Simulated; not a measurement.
# Electron–phonon scattering in CoPtO2 (R-3m), part 2 of 4

Wanted: the electron–phonon coupling λ, α²F(ω) and the phonon-limited resistivity of CoPtO2 (R-3m), on meshes from cheap to dear.

DFT PBE, scalar-relativistic, plane waves, PAW.

So far: The starting structure; Relaxing cell and atoms.

**2. Relaxing cell and atoms (continued)**

Valence density in the ac plane of the conventional cell at fractional y = 0.000, with atoms of Co and Pt and O within 0.2 Å of it. It is the smooth field of the valence electrons, not physical close to the nuclei.

Ten steps, logarithmic in the rise over the least value, from '_' (0 e/Å³) to '@' (27 e/Å³), each cell a mean:
```
##****++--::......::--++****
==----::..__________..::----
****++--::..______..::==++**
====--::::::::::::::::::--==
______....::::::::::..______
________....::::::....______
__________..........________
__......::----------::......
____....::::------::::....__
__________..........________
::::........::::::........::
@@@@##==::..........--++##@@
%%##**--::..........::==**%%
..............::............
__________..........________
__......::----------::......
____....::::------::::....__
__________..........________
________....::::::....______
______....::::::::::....____
++++==--::..::::::..::--==++
****++--::..______..::==++**
------::..__________..::----
####**++--::......::==++**##
```
Columns run along a (2.9 Å), rows up along c (17.9 Å), edges of the conventional cell, whose origin can differ from the input's. Atoms in or near the plane, at fractional coordinates: Co at (0.00, 0.50), Pt at (0.00, 0.00), O at (0.00, 0.89), O at (0.00, 0.11).

The largest force is now 1.4e-4 eV/Å and the largest stress component 0.015 GPa.

**3. Tight relaxation**

Phonons are second derivatives about the minimum, so the remaining forces must be small: the thresholds are tightened.

The input, input.yaml:

```yaml
crystal:
  lattice:
    - [1.4264126123, 0.8235397057, 5.9737343069]
    - [-1.4264126123, 0.8235397057, 5.9737343069]
    - [0.0, -1.6470794113, 5.9737343069]
  atoms:
    - { symbol: Co, position: [0.5, 0.5, 0.5] }
    - { symbol: Pt, position: [0.0, 0.0, 0.0] }
    - { symbol: O, position: [0.8876363433, 0.8876363433, 0.8876363433] }
    - { symbol: O, position: [0.1123636567, 0.1123636567, 0.1123636567] }
kpoints:
  mp_grid: { grid: [12, 12, 12] }
hamiltonian:
  xc: pbe
scf:
  occupations: { method: methfessel_paxton, width: 0.2 }
output:
  forces: true
  stress: true
  eigenvalues: true
relax:
  adjacent_minimum: "off"
  f_tol: 0.001
  max_steps: 60
  cell: { stress_tol: 0.01 }
```

The run is started by

```
$ dft run input.yaml --threads 4 --pin off --max-ram 16384MiB --backend cpu --events-out ev --progress --plain --runs-dir out
```

Numbers of over 12 decimals in the logs are rounded to 6 here.

The program printed:

```text
[the first part of the log is left out]
  E_vpaw       = -843.249748  (= ΣTr[D̂ρ^β])
  E_aug_tail   = 0.005012  (compensation charges beyond the density's cutoff)
  E_ewald      = -5667.842259
  E_smearing   = -0.001764  (= −TS)
  E_closure    = 0.000000  (closes the sum)
  Σ components = -18782.420364   (vs F -18782.420364, Δ=0.00e0)
[...]
--- Stress (GPa, compression-positive) ---
       -0.001964       0.000000       0.000000
        0.000000      -0.001964      -0.000000
        0.000000      -0.000000      -0.002365
  P = ⅓ Tr σ = -0.0021 GPa (-0.021 kbar)
--- Band table (eV; the first three rows and the last of 189) ---
[...]
--- Relaxed structure (4 steps of the walk, 4 accepted, 2 SCFs on fresh bases) ---
[...]
cell:  # Å, volume = 42.1081 Å³
    - [1.426661, 0.823683, 5.972194]
    - [-1.426661, 0.823683, 5.972194]
    - [0, -1.647366, 5.972194]
  atoms:
    - { symbol: Co, position: [0.500000, 0.500000, 0.500000] }
    - { symbol: Pt, position: [0, 0, 0] }
    - { symbol: O, position: [0.887631, 0.887631, 0.887631] }
    - { symbol: O, position: [0.112369, 0.112369, 0.112369] }
```

The job ended after 14 s (4 threads of Arm Neoverse V2, shared host; peak memory 0.52 GiB).

Little changed from the start: no atom moved by 0.005 Å and no cell edge by 0.1 %.

This step gave:

- pressure: -0.002098 GPa

The largest force is now 2.9e-6 eV/Å and the largest stress component 0.0024 GPa, small enough for phonons.

**4. Lattice stability: q 2×2×2, k 6×6×6**

Before any scattering is computed, the phonons show whether the structure is a minimum.

The input, input.yaml:

```yaml
crystal:
  lattice:
    - [1.4266605111, 0.8236828302, 5.9721940425]
    - [-1.4266605111, 0.8236828302, 5.9721940425]
    - [0.0, -1.6473656603, 5.9721940425]
  atoms:
    - { symbol: Co, position: [0.5, 0.5, 0.5] }
    - { symbol: Pt, position: [0.0, 0.0, 0.0] }
    - { symbol: O, position: [0.8876309617, 0.8876309617, 0.8876309617] }
    - { symbol: O, position: [0.1123690383, 0.1123690383, 0.1123690383] }
kpoints:
  mp_grid: { grid: [6, 6, 6] }
hamiltonian:
  xc: pbe
scf:
  occupations: { method: methfessel_paxton, width: 0.2 }
output:
  eigenvalues: true
phonons:
  method: dfpt
  qmesh: [2, 2, 2]
  temperatures: { t_max: 1000, t_step: 50 }
  qpath:
    path:
      - [[0.0, 0.0, 0.0], [0.5, 0.5, 0.5], [0.82065212, 0.17934788, 0.5]]
      - [[0.5, -0.17934788, 0.17934788], [0.5, 0.0, 0.0], [0.0, 0.0, 0.0], [0.33967394, -0.33967394, 0.0]]
      - [[0.66032606, 0.0, 0.33967394], [0.5, 0.0, 0.5], [0.0, 0.0, 0.0]]
    npoints: 10
```

The program printed:

```text
[...]
Crystal: 4 atoms, lattice volume = 42.108 Å³
Basis set: ecut = 420 eV, 835 PW (Γ), exchange–correlation on 90×90×90 points (8 copies of the dense FFT grid, shifted against one another)
Bands: 29, of which v1, the nominal top of the filled ones, is band 24 counted from 1 (23 counted from 0)
Symmetry: 12 space group operations
k-points: 32 of 216
[...]
SCF iter   1: F=—  HF=-18782.531358 eV  |F-HF|=—  |Δ(HF+E_count)|=         —  Δρ=6.02e-3  dr2=6.13e-3  ethr=1.77e-3  ⟨swp⟩=5.4  Hψ=3565  notcnv=0
[...]
SCF iter   9: F=-18782.530789 eV  HF=-18782.530789 eV  |F-HF|=3.64e-12  |Δ(HF+E_count)|=  1.46e-11  S|Δr|=    0.00e0  Δρ=4.65e-8  dr2=4.34e-13  ethr=1.00e-12  ⟨swp⟩=6.5  Hψ=3981  notcnv=0
SCF 1 converged in 9 iterations: F = -18782.530789 eV  dr2 = 4.34e-13
[...]
phonons: the bands overlap, so this run is a metal and interpolates without the dipole-dipole term. If the crystal is really an insulator or semiconductor, its LO-TO splitting is missing
NSCF: frozen V_eff on 32 k-points
[...]
DFPT response loops at q = (0, 0, 0) (fractional): preconditioner auto → Kerker (q_TF=auto, 2.779 Å⁻¹) (partly filled bands, converged f_vac=0.005); β = 1.00, the filter's whole step (`scf.mixing.beta` (0.50) is not read by the response loops under this deck's `scf.mixing.preconditioner`; to damp them name `kerker` or `kerker_dos`, under which they read `scf.mixing.beta`, and type it under 1.00, their step now; both keys bind the ground state too); Broyden in place of MSR1
[...]
SCF converged after 9 iterations
Stability not checked: this state was not tested for a lower state beside it, because cold or Methfessel-Paxton smearing, or corrected tetrahedra, fill the levels in a way that the test cannot read (fill_not_monotonic; see scf.lower_state_search)
Free energy (F): -18782.530789 eV
[...]
Internal energy: -18782.530351 eV  (E = F + TS)
E sigma→0 (E₀):  -18782.530680 eV
Entropy (-TS):   -0.000438 eV (-0.109 meV/atom)
Fermi energy:    16.035302 eV
Step filling:    the computed levels leave a gap of 0.0000 eV = 0.0 smearing widths at the electron count; against every level under it full and every level over it empty, smearing changes F+E_penalty+E_count by -2.460 meV and its σ→0 estimate by -2.351 meV
[...]
--- Band table (eV; the first three rows and the last of 32) ---
  k-point 0: bands = [... 20 lower, 14.0906, 14.4147, 14.4147, 14.5068, 17.7858, 17.7858, 18.6215, 21.4718, ... 1 higher]
  k-point 1: bands = [... 20 lower, 14.1363, 14.3979, 14.6895, 14.8482, 17.2885, 17.5643, 18.9871, 22.8723, ... 1 higher]
  k-point 2: bands = [... 20 lower, 14.6481, 14.9666, 15.0701, 15.1175, 16.8877, 17.2860, 19.2015, 25.0836, ... 1 higher]
  k-point 31: bands = [... 20 lower, 14.1661, 15.1155, 15.2415, 15.2415, 17.3729, 17.3729, 19.8668, 20.4153, ... 1 higher]
--- Phonons (Γ-DFPT): 6 representative perturbations + reference (Σ response iterations 21) ---
  ASR residual: 3.911e-5 → 0.000e0 eV/Å²; symmetrization residual: 2.603e-6 eV/Å²
  ASR residual per site (eV/Å²): 1.68e-5 3.52e-5 3.91e-5 3.91e-5
  Γ frequencies (cm⁻¹): 0.00 0.00 0.00 158.57 158.57 280.07 480.39 480.39 644.97 644.97 668.85 673.11
--- Phonons (arbitrary-q DFPT): 4 irreducible q on the 2×2×2 mesh ---
  q = [0.0000, 0.0000, 0.0000] (star 1, of the zone-centre solve; hermiticity 1.91e-7, symmetrization 2.73e-11): -0.00 0.00 0.00 158.57 158.57 280.07 480.39 480.39 644.97 644.97 668.85 673.11
  q = [0.0000, 0.0000, -0.5000] (star 3, 9 solved perturbations on 68 of 216 k-point pairs; hermiticity 2.10e-7, symmetrization 1.56e-13): 116.04 163.75 169.23 274.14 299.87 413.16 509.75 531.92 556.95 574.98 616.71 672.42
  q = [0.0000, -0.5000, -0.5000] (star 3, 6 solved perturbations in 540 linear systems a pass and spin channel, the states on 112 of 216 k-point pairs; hermiticity 1.95e-7, symmetrization 4.18e-10): 112.23 154.27 169.30 281.04 313.08 415.34 469.98 526.43 575.75 615.02 623.53 675.52
[...]
sum rule: each row above includes the acoustic sum rule's correction from the zone centre's row sums; it moved no ω² by more than (0.82 cm⁻¹)²
  mesh force constants: q→R imaginary residual 2.88e-17; ASR residual 3.911e-5 → 0.000e0 eV/Å²; symmetrization residual 1.421e-14 eV/Å²
  interpolated dispersion: 73 rows × 12 modes
  density of states and harmonic sums: on the 26×26×26 q-mesh, interpolated from the force constants of a 2×2×2 supercell (no non-analytic term)
  largest difference from the sums on the solved wave vectors: F 5.75e-2 eV, S 8.98e-5 and C_V 3.23e-5 eV/K
  zero-point energy: 0.297203 eV/cell   skipped modes (ω ≤ 0): 3   left out of the sums: 1.42e-5 of the cell's modes: C_V's classical limit lies that fraction below 3 k_B per atom; for a crystal, a wire or a layer, F and S can be off by more, and a phonons.interpolated_qmesh denser along its periods is the remedy for the sampling
```

Wall time 2.3 min (4 threads); peak memory 0.89 GiB; 8.9 min of CPU time.

Reading the cycles: dr2 is the Hartree energy of the density residual (eV), the measure of convergence; HF is the Harris–Foulkes estimate of the energy, which meets the free energy F at convergence.

This step gave:

| Quantity | Value |
| --- | --- |
| zero point energy | 0.2972 eV/cell |
| share of imaginary modes in the plain interpolation between solved wavevectors | 0 |
| highest frequency, solved or plainly interpolated | 675.5 cm⁻¹ |
| Debye temperature (second moment) | 832 K |

Solved on the 2×2×2 mesh alone; all other wavevectors are interpolated. The phonon branches at the labelled points (cm⁻¹):

```
     point  branch 1  branch 2  branch 3  branch 4  branch 9  branch 10  branch 11  branch 12
         Γ         0         0         0       159       645        645        669        673
   halfway        41        41        98       136       630        630        665        675
         T        87        87        89        89       609        609        662        675
   halfway       107       132       158       211       587        597        644        665
        H2       146       147       170       310       558        587        641        644
jump to H0       146       147       170       310       558        587        641        644
   halfway       128       162       167       303       554        574        626        661
         L       116       164       169       274       557        575        617        672
   halfway        91       110       131       209       610        616        643        672
         Γ         0         0         0       159       645        645        669        673
   halfway       104       122       138       237       602        614        638        669
        S0       146       148       170       310       556        586        643        643
jump to S2       146       148       170       310       556        586        643        643
   halfway       125       153       170       311       568        605        630        665
         F       112       154       169       281       576        615        624        676
   halfway        94       113       133       206       606        625        642        671
         Γ         0         0         0       159       645        645        669        673
```

Lowest modes at the softest wavevector of the mesh. The modes at q = (0.500, 0.500, 0.500) (shares of kinetic energy by element, %):

```
mode  frequency (cm⁻¹)  Co %  Pt %  O %
   1              86.6    70     0   30
   2              86.6    70     0   30
   3              88.9     0    99    1
   4              88.9     0    99    1
   5             146.6     0    97    3
   6             255.9    84     0   16
```

Displacements in mode 2 (86.6 cm⁻¹), the largest set to 1, in the home cell:
```
Co1  0.00 -1.00  0.00
Pt2  0.00  0.00  0.00
O3   0.00  0.90  0.00
O4   0.00  0.90  0.00
```

Displacements in mode 6 (255.9 cm⁻¹), the largest set to 1, in the home cell:
```
Co1  0.00  0.00 -1.00
Pt2  0.00  0.00  0.00
O3   0.00  0.00  0.60
O4   0.00  0.00  0.60
```

Among the solved wavevectors the lowest mode, translations apart, is 86.6 cm⁻¹, so these are real on this k mesh.

[end of part 2 of 4]

[Logs are printed without paths, hosts, clocks, repeated set-up lines and the standing remarks that a program may print on its own settings, such as how far it seeks lower states.]

[Hosts, paths, dates, database ids (printed as entryN), source tags and the programs' standing remarks are cut or masked in the printed files.]
